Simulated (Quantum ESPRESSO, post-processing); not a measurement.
# ZrN(001), 4 layers against a metal electrode: a series in the charge of the slab, part 4 of 4

Aim: how the results for ZrN(001), 4 layers against a metal electrode change with the charge of the slab.

Quantum ESPRESSO 7.5; plane-wave DFT, PBE, GBRV ultrasoft pseudopotentials.

So far. Step 5 (SCF with pw.x, 1 ×10¹³ e/cm²): Inside the slab this potential holds the local part of the pseudopotentials, which can be repulsive at the nuclei; only its value in the vacuum has a meaning of its own. Step 6 (Ground state, -1.5 ×10¹³ e/cm²): Inside the slab this potential holds the local part of the pseudopotentials, which can be repulsive at the nuclei; only its value in the vacuum has a meaning of its own.

## Step 7: SCF with pw.x, -3 ×10¹³ e/cm²

File m0.esm.in:

```
&control
  prefix = 'm0.esm'
  outdir = './out'
  pseudo_dir = './pseudo'
  calculation = 'scf'
  tprnfor = .true.
/
&system
  ibrav = 0
  nat = 8
  ntyp = 2
  ecutwfc = 40
  ecutrho = 200
  occupations = 'smearing'
  smearing = 'mv'
  degauss = 0.02
  assume_isolated = 'esm'
  esm_bc = 'bc3'
  tot_charge = -0.03174
/
&electrons
  conv_thr = 1e-08
  mixing_beta = 0.25
  electron_maxstep = 160
  mixing_mode = 'local-TF'
  mixing_ndim = 12
  startingpot = 'file'
/
ATOMIC_SPECIES
  Zr  91.2240  zr_pbe_v1.uspp.F.UPF
  N   14.0070  n_pbe_v1.2.uspp.F.UPF
CELL_PARAMETERS angstrom
  3.24679506700000 0.00000000000000 0.00000000000000
  0.00000000000000 3.24679506700000 0.00000000000000
  0.00000000000000 0.00000000000000 21.88792519219565
ATOMIC_POSITIONS crystal
  Zr  0.000000000000 0.000000000000 -0.083416577624
  N   0.500000000000 0.500000000000 -0.090363519724
  Zr  0.500000000000 0.500000000000 0.017859377576
  N   0.000000000000 0.000000000000 0.014177443976
  Zr  0.000000000000 0.000000000000 0.119202494376
  N   0.500000000000 0.500000000000 0.122884427976
  Zr  0.500000000000 0.500000000000 0.220478449576
  N   0.000000000000 0.000000000000 0.227425391676
K_POINTS automatic
  8 8 1 0 0 0
```

On the command line:

```bash
$ cp -r out/m1.esm.save out/m0.esm.save
$ OMP_NUM_THREADS=1 mpirun -n 4 pw.x -nk 4 -in m0.esm.in > m0.esm.out
```

Output:

```text
[banner, memory and clock lines left out]
Program PWSCF v.7.5 starts
[...]
Message from routine setup:
[...]
number of electrons       =        68.03
     number of Kohn-Sham states=           41
     kinetic-energy cutoff     =      40.0000  Ry
     charge density cutoff     =     200.0000  Ry
[...]
number of k points=    15  Marzari-Vanderbilt smearing, width (Ry)=  0.0200
[...]
Dense  grid:    74363 G-vectors     FFT dimensions: (  27,  27, 192)
[...]
The initial density is read from file :
[...]
negative rho (up, down):  2.572E-01 0.000E+00
     Starting wfcs are   68 randomized atomic wfcs
[...]
negative rho (up, down):  2.612E-01 0.000E+00
[...]
estimated scf accuracy    <       0.97813616 Ry
[...]
negative rho (up, down):  2.622E-01 0.000E+00
[...]
estimated scf accuracy    <       0.04749633 Ry
[...]
negative rho (up, down):  2.628E-01 0.000E+00
[...]
estimated scf accuracy    <       0.01070448 Ry
[...]
negative rho (up, down):  2.610E-01 0.000E+00
[...]
estimated scf accuracy    <       0.03092652 Ry
[...]
negative rho (up, down):  2.609E-01 0.000E+00
[...]
estimated scf accuracy    <       0.00410335 Ry
[...]
negative rho (up, down):  2.604E-01 0.000E+00
[...]
estimated scf accuracy    <       0.00091598 Ry
[...]
negative rho (up, down):  2.604E-01 0.000E+00
[...]
estimated scf accuracy    <       0.00056165 Ry
[...]
negative rho (up, down):  2.602E-01 0.000E+00
[...]
estimated scf accuracy    <       0.00059145 Ry
[...]
negative rho (up, down):  2.591E-01 0.000E+00
[...]
estimated scf accuracy    <       0.00082503 Ry
[...]
negative rho (up, down):  2.593E-01 0.000E+00
[...]
estimated scf accuracy    <       0.00161878 Ry
[...]
negative rho (up, down):  2.588E-01 0.000E+00
[...]
estimated scf accuracy    <       0.00047655 Ry
[...]
negative rho (up, down):  2.582E-01 0.000E+00
[...]
estimated scf accuracy    <       0.00024265 Ry
[...]
negative rho (up, down):  2.577E-01 0.000E+00
[...]
estimated scf accuracy    <       0.00017221 Ry
[...]
negative rho (up, down):  2.575E-01 0.000E+00
[...]
estimated scf accuracy    <       0.00016774 Ry
[...]
negative rho (up, down):  2.572E-01 0.000E+00
[...]
estimated scf accuracy    <       0.00004355 Ry
[...]
negative rho (up, down):  2.571E-01 0.000E+00
[...]
estimated scf accuracy    <       0.00002002 Ry
[...]
negative rho (up, down):  2.571E-01 0.000E+00
[...]
estimated scf accuracy    <       0.00001383 Ry
[...]
negative rho (up, down):  2.571E-01 0.000E+00
[...]
estimated scf accuracy    <       0.00001552 Ry
[...]
negative rho (up, down):  2.572E-01 0.000E+00
[...]
estimated scf accuracy    <       0.00001121 Ry
[...]
negative rho (up, down):  2.572E-01 0.000E+00
[...]
estimated scf accuracy    <       0.00002523 Ry
[...]
negative rho (up, down):  2.571E-01 0.000E+00
[...]
estimated scf accuracy    <       0.00000883 Ry
[...]
negative rho (up, down):  2.571E-01 0.000E+00
[...]
estimated scf accuracy    <       0.00000510 Ry
[...]
negative rho (up, down):  2.571E-01 0.000E+00
[...]
estimated scf accuracy    <       0.00000338 Ry
[...]
negative rho (up, down):  2.571E-01 0.000E+00
[...]
estimated scf accuracy    <       0.00000206 Ry
[...]
negative rho (up, down):  2.571E-01 0.000E+00
[...]
estimated scf accuracy    <       0.00000510 Ry
[...]
negative rho (up, down):  2.571E-01 0.000E+00
[...]
estimated scf accuracy    <       0.00000164 Ry
[...]
negative rho (up, down):  2.571E-01 0.000E+00
[...]
estimated scf accuracy    <       0.00000790 Ry
[...]
negative rho (up, down):  2.571E-01 0.000E+00
[...]
estimated scf accuracy    <       0.00000907 Ry
[...]
negative rho (up, down):  2.571E-01 0.000E+00
[...]
estimated scf accuracy    <       0.00000398 Ry
[...]
negative rho (up, down):  2.571E-01 0.000E+00
[...]
estimated scf accuracy    <       0.00000165 Ry
[...]
negative rho (up, down):  2.571E-01 0.000E+00
[...]
estimated scf accuracy    <       0.00000021 Ry
[...]
negative rho (up, down):  2.571E-01 0.000E+00
[...]
estimated scf accuracy    <       0.00000015 Ry
[...]
negative rho (up, down):  2.571E-01 0.000E+00
[...]
estimated scf accuracy    <       0.00000008 Ry
[...]
negative rho (up, down):  2.571E-01 0.000E+00
[...]
estimated scf accuracy    <       0.00000017 Ry
[...]
negative rho (up, down):  2.571E-01 0.000E+00
[...]
estimated scf accuracy    <       0.00000002 Ry
[...]
negative rho (up, down):  2.571E-01 0.000E+00
[...]
the Fermi energy is    -0.4269 ev
!    total energy              =    -478.08110384 Ry
     estimated scf accuracy    <          5.4E-09 Ry
     smearing contrib. (-TS)   =      -0.00401466 Ry
     internal energy E=F+TS    =    -478.07708919 Ry
[...]
one-electron contribution =  -46542.87176061 Ry
     hartree contribution      =   23268.76805287 Ry
     xc contribution           =     -93.04221408 Ry
     ewald contribution        =   22889.06883263 Ry
     convergence has been achieved in  36 iterations
     negative rho (up, down):  2.571E-01 0.000E+00
[...]
Total force =     0.003438     Total SCF correction =     0.000274
[...]
```

Elapsed: 56 s, on 4 MPI ranks of AMD EPYC 9R14 (Zen 4), shared host; peak memory 0.69 GiB.

Numbers from this step:

| Item | Value |
| --- | --- |
| Fermi energy | -0.4269 eV |
| slope of the potential below | -0.01371 eV/Å |
| vacuum line at the lower end of the cell, over the Fermi level | 2.291 eV |
| slope of the potential above | -0.5270 eV/Å |
| vacuum line at the upper end of the cell, over the Fermi level | 0.4319 eV |

Inside the slab this potential holds the local part of the pseudopotentials, which can be repulsive at the nuclei; only its value in the vacuum has a meaning of its own.

## Step 8: The series side by side

The series in one table:

```tsv
the charge of the slab (positive: electrons removed)	electrode's level over the Fermi level (eV)	far face's level over the Fermi level (eV)	field in the gap (eV/Å)
-1.5 ×10¹³ e/cm²	1.139	2.2	-0.2687
0 ×10¹³ e/cm²	2.171	2.174	0.0005517
1 ×10¹³ e/cm²	2.951	2.171	0.1814
2 ×10¹³ e/cm²	3.761	2.171	0.3625
3 ×10¹³ e/cm²	4.59	2.176	0.5437
4.5 ×10¹³ e/cm²	5.857	2.177	0.8155
6 ×10¹³ e/cm²	7.144	2.177	1.087
7 ×10¹³ e/cm²	8.011	2.183	1.268
8 ×10¹³ e/cm²	8.883	2.184	1.45
```

## Step 9: Worked from the printed numbers

Last interval: C = Δσ/ΔV = 0.00100 e/Å² / 0.871 V × 1602 = 1.85 µF/cm².

## Step 10: What came out

```json
{"mean capacitance at positive charge": "1.92 μF/cm²", "effective gap ε₀/C": "4.60 Å", "top atoms to electrode": "5.97 Å"}
```

In words: The series holds 9 members; mean capacitance at positive charge: 1.92 μF/cm²; effective gap ε₀/C: 4.60 Å; top atoms to electrode: 5.97 Å (PBE, GBRV ultrasoft). Interval by interval C lies between 1.85 and 2.34 µF/cm². The far face's level moves by 0.03 eV over the series: the slab screens like a metal, and averaged over the positive charges the image plane lies 1.36 Å above the top atoms. 1 of the planned members gave no usable result. Vacuum fills the gap; ions don't answer the charge; added electrons can spill towards the electrode at the most negative charges.

[Logs are printed without paths, hosts, clocks, repeated set-up lines and the standing remarks that a program may print on its own settings, such as how far it seeks lower states.]

[Hosts, paths, dates, database ids (printed as entryN), source tags and the programs' standing remarks are cut or masked in the printed files.]

[Maps of the electrostatic potential energy from the unnamed code leave out the sawtooth potential of an applied field or a dipole correction, so their vacuum need not be flat; planar profiles and work functions include it.]
